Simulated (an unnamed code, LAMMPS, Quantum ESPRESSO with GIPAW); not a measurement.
# Ge12Ba6O30: from melt to NMR spectrum, part 3 of 3

LAMMPS, the unnamed code and Quantum ESPRESSO with GIPAW; PBE.

So far. Step 3 (Field gradients): The largest coupling is 113.7 MHz, on Ba15 (Ba[8]).

**5. GIPAW: job nmr**

Level of this step: DFT, PBE, plane-wave PAW (pslibrary 1.0.0 recipes), scalar-relativistic, GIPAW shieldings (Quantum ESPRESSO with GIPAW).

A weak, long-wave magnetic field induces currents, and the field that they make at each nucleus is its shielding.

Contents of nmr.in:

```
&inputgipaw
  job = 'nmr'
  prefix = 'x'
  tmp_dir = './tmp/'
  restart_mode = 'from_scratch'
  verbosity = 'low'
  q_gipaw = 0.01
  spline_ps = .true.
  conv_threshold = 1.0d-12
  use_nmr_macroscopic_shape = .false.
  pawproj(1) = .true.
  pawproj(2) = .true.
  pawproj(3) = .true.
/
```

The run is started by

```bash
mpirun -np 4 gipaw.x -in nmr.in > nmr.out
```

Output:

```text
[banner, memory and clock lines left out]
[a note of our patched build left out]

     Parallelizing q-star over 1 images

     IMPORTANT: XC functional enforced from input :
     Exchange-correlation= PBE
                           (   1   4   3   4   0   0   0)
     Any further DFT definition will be discarded
     Please, verify this is what you really want

     In Ba.pbe-spn-kjpaw_psl.1.0.0-gipaw.UPF the largest augmentation function (projectors 4 and 5, L = 2) is 15.9 times
     as large as its charge; the limit is 4.5
     Functions over the limit replaced by smooth ones with the moment of the charge, as in the saved run: 4

     Check: negative core charge=   -0.000003
[...]
projs nearly linearly dependent: l=0  n1,n2= 1, 2  s=  0.99046270
[...]
alpha_pv=     51.0586 eV

     spline_ps is .false., expect some extrapolation errors

     q-space interpolation up to    60.00 Rydberg

     GIPAW job: nmr
     NMR macroscopic correction: no
[...]
Computing the magnetic susceptibility     isolve=0    ethr=  0.1000E-11
     Starting from scratch
     k-point #    1 of     1      pool #  1

     End of magnetic susceptibility calculation

     f-sum rule (1st term):
          -318.3030          0.2361          0.2402
             0.2307       -318.3222          0.2152
             0.2365          0.2176       -318.2830

     f-sum rule (2nd term):
            -3.1344          0.0020         -0.0016
             0.0016         -3.1377         -0.0071
            -0.0018         -0.0070         -3.1434

     f-sum rule (should be  -321.5053):
          -321.4374          0.2381          0.2385
             0.2323       -321.4599          0.2081
             0.2348          0.2106       -321.4264

[... susceptibilities left out ...]
     Contributions to the NMR chemical shifts: -------------------------------

     Macroscopic shape contribution in ppm:                    0.00
             0.0000          0.0000          0.0000
             0.0000          0.0000          0.0000
             0.0000          0.0000          0.0000

     Core contribution in ppm:

     Atom  1  Ge  pos: (  0.566242  0.817024  0.767320)  core sigma:        2451.73
     Atom  2  Ge  pos: (  0.383370  0.617923  0.138432)  core sigma:        2451.73
     Atom  3  Ge  pos: (  0.564233  0.901937  0.089157)  core sigma:        2451.73
     Atom  4  Ge  pos: (  0.029715  0.682377  0.998793)  core sigma:        2451.73
     Atom  5  Ge  pos: (  0.913804  0.055004  0.309201)  core sigma:        2451.73
[...]
Atom 12  Ge  pos: (  0.779513  0.509833  0.802310)  core sigma:        2451.73
     Atom 13  Ba  pos: (  0.905899  0.918357  0.628158)  core sigma:        6129.78
     Atom 14  Ba  pos: (  0.596696  0.155609  0.667659)  core sigma:        6129.78
     Atom 15  Ba  pos: (  0.080919  0.354868  0.190022)  core sigma:        6129.78
     Atom 16  Ba  pos: (  0.624091  0.295326  0.110235)  core sigma:        6129.78
     Atom 17  Ba  pos: (  0.114856  0.243842  0.667687)  core sigma:        6129.78
     Atom 18  Ba  pos: (  0.332980  1.016796  0.386903)  core sigma:        6129.78
     Atom 19  O   pos: (  0.841086  0.698448  0.428007)  core sigma:         271.07
     Atom 20  O   pos: (  0.216847  0.843402  0.564321)  core sigma:         271.07
     Atom 21  O   pos: (  0.388146  0.265621  0.489064)  core sigma:         271.07
     Atom 22  O   pos: (  0.558073  0.566069  0.089389)  core sigma:         271.07
     Atom 23  O   pos: (  0.077520  0.119634  0.392746)  core sigma:         271.07
[...]
Atom 48  O   pos: (  0.974114  0.658583  0.150669)  core sigma:         271.07

     Bare contribution in ppm:

     Atom  1  Ge  pos: (  0.566242  0.817024  0.767320)  bare sigma:          26.74
[...]
Atom  2  Ge  pos: (  0.383370  0.617923  0.138432)  bare sigma:          27.12
[...]
Atom 24  O   pos: (  0.263678  0.518032  0.615239)  Total sigma:         125.23
[...]
O      24    anisotropy:     57.38    eta:    0.7562
[...]
Atom 25  O   pos: (  0.768405  0.067108  0.433934)  Total sigma:          27.46
[...]
O      25    anisotropy:    127.67    eta:    0.9614
[...]
Atom 26  O   pos: (  0.081609  0.717250  0.802544)  Total sigma:          77.59
[...]
O      26    anisotropy:   -104.98    eta:    0.8387
[...]
Atom 27  O   pos: (  0.854000  0.447828  0.622112)  Total sigma:         110.24
[...]
O      27    anisotropy:    -70.31    eta:    0.2400
[...]
Atom 28  O   pos: (  0.480412  0.010593  0.096155)  Total sigma:          89.13
[...]
O      28    anisotropy:    -48.17    eta:    0.7262
[...]
Atom 29  O   pos: (  0.324220  0.264990  0.073711)  Total sigma:           1.52
[...]
O      29    anisotropy:    170.61    eta:    0.8689
[...]
Atom 30  O   pos: (  0.610583  0.918288  0.932767)  Total sigma:         138.77
[...]
O      30    anisotropy:     80.64    eta:    0.4973
[...]
Atom 31  O   pos: (  0.666430  0.367157  0.859750)  Total sigma:          41.45
[...]
O      31    anisotropy:    -81.19    eta:    0.8069
[...]
Atom 32  O   pos: (  0.947611  0.894562  1.001703)  Total sigma:          85.03
[...]
O      32    anisotropy:   -193.07    eta:    0.2920
[...]
Atom 33  O   pos: (  0.709751  0.882635  0.217186)  Total sigma:         153.66
[...]
O      33    anisotropy:     66.80    eta:    0.1358
[...]
Atom 34  O   pos: (  0.573697  0.538466  0.503409)  Total sigma:         142.63
[...]
O      34    anisotropy:     65.20    eta:    0.2214
[...]
Atom 35  O   pos: (  0.225349  0.588199  0.023939)  Total sigma:         112.58
[...]
O      35    anisotropy:    -90.84    eta:    0.2324
[...]
Atom 36  O   pos: (  0.403025  0.719031  0.810626)  Total sigma:         139.43
[...]
O      36    anisotropy:     34.39    eta:    0.8817
[...]
Atom 37  O   pos: (  0.312057  0.529904  0.307367)  Total sigma:         125.71
[...]
O      37    anisotropy:    -75.29    eta:    0.7774
[...]
Atom 38  O   pos: (  0.996697  0.939669  0.318532)  Total sigma:         105.41
[...]
O      38    anisotropy:     35.26    eta:    0.7084
[...]
Atom 39  O   pos: (  0.810151  0.395187  0.310385)  Total sigma:          53.60
[...]
O      39    anisotropy:    -71.16    eta:    0.7389
[...]
Atom 40  O   pos: (  0.333703  0.115002  0.817288)  Total sigma:          28.06
[...]
O      40    anisotropy:   -106.93    eta:    0.5832
[...]
Atom 41  O   pos: (  0.932593  0.530618  0.928196)  Total sigma:          98.95
[...]
O      41    anisotropy:    -89.26    eta:    0.5040
[...]
Atom 42  O   pos: (  0.888819  0.096609  0.107896)  Total sigma:         108.69
[...]
O      42    anisotropy:     86.66    eta:    0.8779
[...]
Atom 43  O   pos: (  0.400820  0.817288  0.167735)  Total sigma:          80.15
[...]
O      43    anisotropy:   -122.05    eta:    0.7529
[...]
Atom 44  O   pos: (  0.176017 -0.018217  0.048652)  Total sigma:         108.30
[...]
O      44    anisotropy:     66.91    eta:    0.7926
[...]
Atom 45  O   pos: (  0.585245  0.945666  0.626645)  Total sigma:          59.57
[...]
O      45    anisotropy:     78.75    eta:    0.6417
[...]
Atom 46  O   pos: (  0.939567  0.080644  0.810514)  Total sigma:          60.45
[...]
O      46    anisotropy:     83.16    eta:    0.3240
[...]
Atom 47  O   pos: (  0.725838  0.695813  0.756479)  Total sigma:         123.36
[...]
O      47    anisotropy:     56.80    eta:    0.3708
[...]
Atom 48  O   pos: (  0.974114  0.658583  0.150669)  Total sigma:          50.13
[...]
O      48    anisotropy:   -181.66    eta:    0.1688
[...]
```

This build of gipaw.x prints that it isn't audited and that its numbers are no references by themselves.

The f-sum rule, a check on cutoff and mesh, is missed by at most 0.079 electrons on its diagonal, or 0.002 an atom. Its off-diagonal terms don't vanish on a single k-point.

**6. NMR parameters atom by atom**

A spectrum shows classes of sites and no single atoms, so each atom is labelled by its neighbours.

The shieldings hold no macroscopic shape term. Neighbours count within bond cut-offs, each next neighbour once, also across a shared edge; Qn counts bridges to any network cation, and angles are those at anions between two network cations; modifiers count anions within a fixed reach (Li 2.6, Na and Ca 3.0, Sr 3.2, Ba 3.4, K 3.45 Å to O), and bonds to H stay out of an anion's mean; (×n) marks like atoms. Qn is a tetrahedron with n bridging anions; a number in brackets is a coordination number. C_Q is for 17O, 73Ge and 137Ba.

```csv
atom,surroundings,further,mean bond (Å),bridge angle (°),σ_iso (ppm),span (ppm),C_Q (MHz),η_Q
Ge1,Ge[4],next 3 Ge,1.770,133,1329,341,41.5,0.46
Ge2,Ge[4],next 3 Ge,1.782,131,1355,400,54.9,0.15
Ge3,Ge[4],next 4 Ge,1.774,130,1360,183,-26.9,0.78
Ge4,Ge[5],next 5 Ge,1.859,134,1470,208,-16.83,0.75
Ge5,Ge[4],next 2 Ge,1.803,123,1314,390,46.3,0.91
Ge6,Ge[4],next 3 Ge,1.776,129,1340,210,33.3,0.32
Ge7,Ge[4],next 2 Ge,1.787,126,1295,413,50.9,0.85
Ge8,Ge[4],next 3 Ge,1.796,131,1340,246,35.1,0.61
Ge9,Ge[4],next 3 Ge,1.784,134,1331,218,30.8,0.35
Ge10,Ge[4],next 3 Ge,1.786,129,1349,295,37.5,0.38
Ge11,Ge[4],next 4 Ge,1.777,130,1376,235,33.7,0.52
Ge12,Ge[4],next 3 Ge,1.786,129,1338,334,44.1,0.51
Ba13,Ba[9],-,2.891,-,5015,153,-54.9,0.61
Ba14,Ba[5],-,2.695,-,5107,314,-62.1,0.91
Ba15,Ba[8],-,2.823,-,5031,491,113.7,0.53
Ba16,Ba[6],-,2.720,-,5030,285,63.2,0.17
Ba17,Ba[6],-,2.795,-,5122,240,55.7,0.30
Ba18,Ba[8],-,2.958,-,5248,410,62.7,0.54
O19,bridging Ge-O-Ge,near 1 Ba,1.806,127,126.7,-,-7.28,0.72
O20,non-bridging Ge-O,near 2 Ba,1.718,-,49.9,-,-6.64,0.10
O21,non-bridging Ge-O,near 3 Ba,1.741,-,59.3,-,-6.93,0.07
O22,non-bridging Ge-O,near 1 Ba,1.699,-,31.3,-,-7.34,0.13
O23,non-bridging Ge-O,near 3 Ba,1.774,-,-15.3,-,-6.05,0.21
O24,bridging Ge-O-Ge,near 1 Ba,1.821,127,125.2,-,-7.07,0.85
O25,non-bridging Ge-O,near 2 Ba,1.728,-,27.5,-,-7.42,0.32
O26,bridging Ge-O-Ge,near 1 Ba,1.818,137,77.6,-,-7.76,0.46
O27,bridging Ge-O-Ge,near 1 Ba,1.831,119,110.2,-,-6.36,0.88
O28,bridging Ge-O-Ge,near 2 Ba,1.833,123,89.1,-,-6.11,0.76
O29,non-bridging Ge-O,near 2 Ba,1.732,-,1.5,-,-6.25,0.20
O30,bridging Ge-O-Ge,-,1.766,135,138.8,-,-7.72,0.71
O31,non-bridging Ge-O,near 2 Ba,1.719,-,41.5,-,-7.39,0.07
O32,bridging Ge-O-Ge,near 1 Ba,1.825,142,85.0,-,-8.72,0.34
O33,bridging Ge-O-Ge,-,1.760,145,153.7,-,-8.81,0.44
O34,bridging Ge-O-Ge,-,1.797,141,142.6,-,-8.63,0.34
O35,bridging Ge-O-Ge,near 1 Ba,1.793,143,112.6,-,-8.53,0.48
O36,bridging Ge-O-Ge,-,1.769,125,139.4,-,-7.22,0.78
O37,bridging Ge-O-Ge,near 1 Ba,1.812,135,125.7,-,-7.57,0.49
O38,bridging Ge-O-Ge,near 2 Ba,1.818,123,105.4,-,-6.84,0.53
O39,non-bridging Ge-O,near 2 Ba,1.713,-,53.6,-,-7.44,0.18
O40,non-bridging Ge-O,near 2 Ba,1.735,-,28.1,-,-6.89,0.24
O41,bridging Ge-O-Ge,near 1 Ba,1.831,127,99.0,-,-7.08,0.89
O42,bridging Ge-O-Ge,near 2 Ba,1.863,122,108.7,-,-7.43,0.61
O43,bridging Ge-O-Ge,near 1 Ba,1.811,116,80.2,-,-6.69,0.90
O44,bridging Ge-O-Ge,near 1 Ba,1.802,129,108.3,-,-7.03,0.69
O45,non-bridging Ge-O,near 3 Ba,1.725,-,59.6,-,-7.00,0.26
O46,non-bridging Ge-O,near 2 Ba,1.739,-,60.5,-,-7.00,0.10
O47,bridging Ge-O-Ge,near 1 Ba,1.799,140,123.4,-,-7.91,0.58
O48,bridging Ge-O-Ge,near 1 Ba,1.825,124,50.1,-,-7.42,0.62
```

Gathered by surroundings (P_Q = |C_Q| (1 + η²/3)^½):

| nucleus | surroundings | atoms | scale | mean (ppm) | range (ppm) | mean P_Q (MHz) |
| --- | --- | --- | --- | --- | --- | --- |
| 17O | non-bridging Ge-O | 11 | σ_iso | 36.1 | -15.3 to 60.5 | 6.98 |
| 17O | bridging Ge-O-Ge | 19 | σ_iso | 110.6 | 50.1 to 153.7 | 7.98 |
| 73Ge | Ge[4] | 11 | σ_iso | 1339 | 1295 to 1376 | 41.68 |
| 73Ge | Ge[5] | 1 | σ_iso | 1470 | - | 18.34 |
| 137Ba | Ba[9] | 1 | σ_iso | 5015 | - | 58.22 |
| 137Ba | Ba[6] | 2 | σ_iso | 5076 | 5030 to 5122 | 60.04 |
| 137Ba | Ba[5] | 1 | σ_iso | 5107 | - | 70.09 |
| 137Ba | Ba[8] | 2 | σ_iso | 5140 | 5031 to 5248 | 92.33 |

**7. What came out**

```yaml
non_bridging_anions_per_network_cation: 0.92
17o_non_bridging_ge_o: 11 atoms, mean σ_iso 36.1 ppm, mean P_Q 6.98 MHz
17o_bridging_ge_o_ge: 19 atoms, mean σ_iso 110.6 ppm, mean P_Q 7.98 MHz
73ge_ge_with_4_neighbours: 11 atoms, mean σ_iso 1339 ppm, mean P_Q 41.68 MHz
73ge_ge_with_5_neighbours: 1 atom, mean σ_iso 1470 ppm, mean P_Q 18.34 MHz
137ba_ba_with_9_neighbours: 1 atom, mean σ_iso 5015 ppm, mean P_Q 58.22 MHz
137ba_ba_with_6_neighbours: 2 atoms, mean σ_iso 5076 ppm, mean P_Q 60.04 MHz
137ba_ba_with_5_neighbours: 1 atom, mean σ_iso 5107 ppm, mean P_Q 70.09 MHz
137ba_ba_with_8_neighbours: 2 atoms, mean σ_iso 5140 ppm, mean P_Q 92.33 MHz
```

The 48 atoms fall into 8 classes of surroundings; 17O covers σ_iso -15.3 to 153.7 ppm over non-bridging Ge-O and bridging Ge-O-Ge. Non-bridging oxygens have smaller couplings than bridging ones (mean P_Q 7.0 against 8.0 MHz). Higher coordination shields Ge: the mean shift (read from the shieldings) drops by 131 ppm for each further neighbour, judged on single atoms in some classes. The 137Ba classes overlap, and bond length explains only part of their spread (correlation with the shift (read from the shieldings) -0.44 over 6 atoms). The cell shrank by 1.2 % in volume. A cell this small, quenched at 20 K/ps, samples local units but gives no reliable shares of them. Strain and the lack of motion tend to raise the couplings of tetrahedral and modifier sites above measured ones. In tests on four oxide crystals this set-up gave field gradients 4 to 9 % above those of a second PAW code at oxygen, and 6 % below at Al in corundum. Spin-orbit coupling is missing, which matters for the heavy atoms and their light neighbours. Semilocal functionals place the empty d states of Ba too low, which deshields neighbouring O and F too much. The response used a single k-point, (¼, ¼, ¼). In tests on three oxide cells of about 25 atoms that left errors of 1 to 3.5 ppm on Si and Al, under 1 ppm on B, Li and H and 5 to 12 ppm on O (r.m.s., against a shifted 2×2×2 mesh); other nuclei were not tested. Spans missed by up to 10 ppm on Si and Al and by tens of ppm on O, so none are given for anions.

[Banner, clock, file and message-heading lines were taken out of the pw.x and gipaw.x logs.]

[Logs are printed without paths, hosts, clocks, repeated set-up lines and the standing remarks that a program may print on its own settings, such as how far it seeks lower states.]

[Hosts, paths, dates, database ids (printed as entryN), source tags and the programs' standing remarks are cut or masked in the printed files.]

[Where a shifted k mesh is named, it is that of the shielding runs; field gradients and relaxations by the unnamed code can have run on the unshifted mesh.]

[This study's Quantum ESPRESSO runs used a patched development version (8.0dev).]
